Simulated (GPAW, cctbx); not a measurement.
# Bonding in Li3Sc2 as X-rays see it

Question: by how much does bonding change the X-ray structure factors of Li3Sc2, how firmly does DFT give the change, and what does a routine refinement make of it?

The cell comes from substitution in a known structure type and wasn't matched to any measured phase. All numbers below are calculated.

## 1. Relax the structure

The density hangs on the geometry, so cell and atoms are relaxed first, with the symmetry held. The cutoff is set higher than for the density because stress converges slowly with plane waves.

Settings: GPAW 26.7.0, PBE, 670 eV, 5×5×5 k-points, Fermi–Dirac width 0.1 eV, BFGS to 0.03 eV/Å.

```text
cell
1.0
    -2.298500000    3.981118781    0.000000000
    -4.597000000    0.000000000    0.000000000
    -2.298500000    1.327039594    4.956333333
Sc Li
2 3
Direct
0.200533340 0.200533340 0.398399980
0.799466660 0.799466660 0.601600020
0.000000000 0.000000000 0.000000000
0.597166673 0.597166673 0.208499981
0.402833327 0.402833327 0.791500019
```

```console
$ OMP_NUM_THREADS=1 mpirun -n 4 gpaw python run.py > gpaw.log
```

```text
BFGS:    0      -13.383396        0.832036
BFGS:    1      -13.418572        0.797447
BFGS:    2      -13.713854        0.359474
BFGS:    3      -13.765209        0.344628
...
BFGS:   10      -13.827804        0.059243
BFGS:   11      -13.830325        0.048597
BFGS:   12      -13.831440        0.026730
cell  4.9349 4.9349 5.7919  64.78 64.78 60.00
volume 106.354 A^3, largest force 0.018 eV/A, largest stress 0.20 GPa
```

The cell moved far, while the k-mesh and basis were chosen for the start, so the final shape may be somewhat biased.

After 12 steps the volume has changed by +17.3 % and the energy by -0.448 eV; the largest stress left is 0.20 GPa. It took 2.4 min on 4 cores of Intel(R) Xeon(R) Platinum 8488C (Sapphire Rapids) (shared host), peak memory 1.2 GiB.

Relaxed structure: R-3m (no. 166), a = 4.9349 Å, b = 4.9349 Å, c = 15.1279 Å, α = 90.00°, β = 90.00°, γ = 120.00°.

```
atom  mult.    x    y       z
 Sc1      6  2/3  1/3  0.1199
 Li1      3    0    0       0
 Li2      6  1/3  2/3  0.0789
```

## 2. Density and charge transfer

X-rays see the whole electron density, so the PAW density is rebuilt with its core regions. Subtracting spherical free atoms from the same code cancels the cores and leaves the deformation density Δρ, the part due to bonding.

Settings: PBE, 550 eV, 6×6×6 k-points, Fermi–Dirac width 0.1 eV; primitive cell of 5 atoms.

```console
$ OMP_NUM_THREADS=1 mpirun -n 4 gpaw python run.py > gpaw.log
```

```text
|iter:   1|       0s |  -15.101204 | +0.39 |       |
|iter:   2|       1s |  -14.692609 | -0.31 | -0.96 |
|iter:   3|       1s |  -13.757378 | +0.12 | -1.01 |
...
|iter:  16|       9s |  -13.717028c| -7.00 | -6.18c|
|iter:  17|      10s |  -13.717028c| -7.26 | -5.94c|
|iter:  18|      10s |  -13.717028c| -7.56c| -6.53c|
```

```text
gpts.py:43: UserWarning: Initial realspace grid (27,27,32) inconsistent with symmetries.
gpts.py:43: UserWarning: Initial realspace grid (27,27,32) inconsistent with symmetries.
gpts.py:43: UserWarning: Initial realspace grid (27,27,32) inconsistent with symmetries.
gpts.py:43: UserWarning: Initial realspace grid (27,27,32) inconsistent with symmetries.
gpts.py:70: UserWarning: Using symmetrized grid: (32,32,32).
gpts.py:70: UserWarning: Using symmetrized grid: (32,32,32).
gpts.py:70: UserWarning: Using symmetrized grid: (32,32,32).
gpts.py:70: UserWarning: Using symmetrized grid: (32,32,32).
grid (64, 64, 64)  electrons 51.000  moved by bonding 0.484 e
deformation density beyond 0.5 A of the nuclei: max 0.071, min -0.078 e/A^3
atom        x       y       z   Voronoi charge  moment
Sc1    0.2134  0.2134  0.3597      0.154       0.00
Sc2    0.7866  0.7866  0.6403      0.154       0.00
Li3    0.0000  0.0000  0.0000     -0.102       0.00
Li4    0.5878  0.5878  0.2367     -0.103       0.00
Li5    0.4122  0.4122  0.7633     -0.103       0.00
mean inner potential of superposed free atoms 12.497 V
total magnetic moment 0.000 muB
```

Deformation density in a plane through the shortest contact of the Li atom at the origin, in 0.01 e/Å³ (clipped at ±99); x from -1.6 to 4.3 Å, y from 2.4 down to -2.4 Å:

```text
  0   0  -1  -3  -2  -7   3   2  -2   0   1   1   0   0  -1   0
  0   0  -1  -2  -4  -3   0  -1   0   1   1   1   1   0   0   0
  0   1   0  -1  -2  -1   0   1   1   2   2   1   1   0   0   0
  0   0   0   0   0   0   1   1   2   2   1   1   1   1   0   0
 -1   0   0   0  -1   0   1   2   2   1   1   0   0   0   0  -1
 -2  -1   0  -1   .  -1   0   1   1   1  -1   .  -1   0  -1  -2
 -2  -1  -1   .   .   .   0   1   1   0   .   .   .  -1  -1  -2
 -2  -1   0  -1   .  -1   1   1   1   0  -1   .  -1   0  -1  -2
 -1   0   0   0   0   1   1   2   2   1   0  -1   0   0   0  -1
  0   0   1   1   1   1   2   2   1   1   0   0   0   0   0   0
  0   0   0   1   1   2   2   1   1   0  -1  -2  -1   0   1   0
  0   0   0   1   1   1   1   0  -1   0  -3  -4  -2  -1   0   0
  0  -1   0   0   1   1   0  -2   2   3  -7  -2  -3  -1   0   0
```

Atoms in or within 0.15 Å of the plane: Li (0.0, 0.0), Li (2.6, 0.0) Å. Dots mark points within about 0.45 Å of a nucleus; large values next to them are atomic features.

Li gains most (-0.10 e) and Sc loses most (+0.15 e), in averages over each element's sites, which isn't the order of electronegativity: valence and coordination count too, and Voronoi cells cut space at the midplane whatever the atoms' sizes. Along the shortest contact from the Li atom at the map's origin, Li–Li at 2.65 Å, Δρ is +0.01 e/Å³ at the midpoint: little piles up between the atoms. At the midpoints of other shortest contacts it is -0.01 (Sc–Li, 2.92 Å) and -0.02 (Sc–Sc, 3.18 Å) e/Å³. Point values carry grid noise of about 0.01 e/Å³. The run needed 18 iterations, 18 s.

## 3. Structure factors

The Fourier components of Δρ, added to those of the free atoms, give the static X-ray structure factors; the Mott–Bethe relation turns them into the Fourier components V of the potential that fast electrons feel.

```text
static structure factors of the conventional cell: F in electrons, V (Mott-Bethe) in volts
   h  k  l      d  |F| table  |F| free   |F| DFT   change   |V| free  |V| DFT  change %
   0  0  3  5.0426    62.379    62.551    62.633    0.082     2.588    2.558     -1.2
   1  0  1  4.1128    19.694    19.729    19.591   -0.138     0.640    0.673      5.2
   1  0 -2  3.7209    80.952    80.998    80.052   -0.946     2.946    3.134      6.4
   1  0  4  2.8322    56.597    56.496    56.276   -0.221     2.105    2.130      1.2
   0  0  6  2.5213    22.502    22.451    22.445   -0.006     0.948    0.948      0.1
   1  0 -5  2.4694    97.306    97.089    96.650   -0.439     3.814    3.853      1.0
   1  1  0  2.4674   105.966   105.730   105.231   -0.499     4.134    4.178      1.1
   1  1  3  2.2163    49.082    49.003    48.973   -0.030     1.456    1.458      0.1
   2  0 -1  2.1159    15.777    15.759    15.829    0.070     0.425    0.420     -1.1
   2  0  2  2.0564    65.472    65.402    65.673    0.271     1.847    1.831     -0.9
   1  0  7  1.9286    68.751    68.719    69.056    0.337     1.851    1.833     -1.0
   2  0 -4  1.8604    47.262    47.225    47.300    0.075     1.369    1.365     -0.3
   1  1  6  1.7635    19.246    19.216    19.324    0.109     0.608    0.603     -0.8
   2  0  5  1.7454    83.096    82.997    83.227    0.230     2.522    2.512     -0.4
```

The largest X-ray change is -0.95 e on 1 0 -2, 1.2 % of |F|. For electrons V goes as (Z − F)/g², so a change of F counts against Z − F, which is small at low angle and wherever the atoms' terms cancel: |V| of 1 0 -2 moves by +6.4 % (2.95 to 3.13 V) against -1.2 % in |F|. The tabulated Hartree–Fock atoms differ from the free DFT atoms by up to 0.24 e, so the choice of reference atom matters too.

## 4. Convergence

Cutoff and k-mesh: one is changed at a time, to find what the result needs.

| run | ΔF 1 0 -2 (e) | ΔF 110 (e) | ΔF 1 0 -5 (e) | q(Li) (e) | moved (e) | time |
| --- | --- | --- | --- | --- | --- | --- |
| 550 eV 6×6×6 | -0.946 | -0.499 | -0.439 | -0.103 | 0.484 | 18 s |
| 250 eV 6×6×6 | -0.956 | -0.519 | -0.456 | -0.104 | 0.465 | 14 s |
| 350 eV 6×6×6 | -0.951 | -0.503 | -0.442 | -0.103 | 0.482 | 14 s |
| 750 eV 6×6×6 | -0.947 | -0.498 | -0.438 | -0.103 | 0.485 | 39 s |
| 550 eV 2×2×2 | -0.737 | -0.315 | -0.435 | -0.084 | 0.439 | 13 s |
| 550 eV 3×3×3 | -0.946 | -0.468 | -0.452 | -0.103 | 0.488 | 11 s |

Within 0.02 e of the base on all three: 350 eV 6×6×6 and 750 eV 6×6×6. The largest error, 0.209 e, comes with 550 eV 2×2×2. Times are from shared hosts.

## 5. What a spherical-atom refinement makes of it

Routine crystallography fits spherical atoms. To see the bias, intensities are simulated from tabulated atoms plus the DFT change ΔF, so that bonding alone can misfit (3530 reflections of the full sphere, merged to the counts below, to 0.5 Å, 1 % proportional noise plus counting noise, assumed isotropic U as listed, Δρ smeared by the mean U) and refined with cctbx over different ranges.

```csv
range,data,R1,GooF,U Sc1 (true 0.0096),U Li1 (true 0.0148),U Li2 (true 0.0148),largest shift (Å),"Δρ max, min (e/Å³)"
all data,368,0.0039,1.11,0.0096,0.0147,0.0146,0.0009,"0.09, -0.10"
"low resolution, d > 0.84",88,0.0033,1.28,0.0097,0.0150,0.0147,0.0005,"0.05, -0.05"
"high order, d < 0.75",249,0.0046,1.06,0.0096,0.0147,0.0147,0.0015,"0.06, -0.08"
"occupancies free, d > 0.7",145,0.0033,1.18,0.0096,0.0143,0.0145,0.0002,"0.05, -0.06"
```

With all data GooF is 1.11, so at this noise the bonding hardly shows; the top residual peak, near noise level, lies 1.33 Å from Li and 1.33 Å from Li, between them. No U is off by more than 3 s.u. at low resolution. With Sc1 held at 1 and the scale free, the other occupancies refine to Li1 0.990(0.008) and Li2 0.997(0.006), within three s.u. of full.

## 6. Answer

Bonding moves 0.48 e in the primitive cell of Li3Sc2 and changes the structure factors of the conventional cell in the table above by at most 0.95 e (1 0 -2, 1.2 %). The shortest bond, Li–Li, has Δρ = +0.01 e/Å³ at its midpoint. Within 0.02 e of the base on all three: 350 eV 6×6×6 and 750 eV 6×6×6. The largest error, 0.209 e, comes with 550 eV 2×2×2. With all data GooF is 1.11, so at this noise the bonding hardly shows. Limits: static density, frozen cores, no spin–orbit coupling.

[Outputs are excerpts: Python notices, other lines and further rows are left out; steps that failed or that the build refused (PBEsol, TPSS) are not shown.]

[Logs are printed without paths, hosts, clocks, repeated set-up lines and the standing remarks that a program may print on its own settings, such as how far it seeks lower states.]
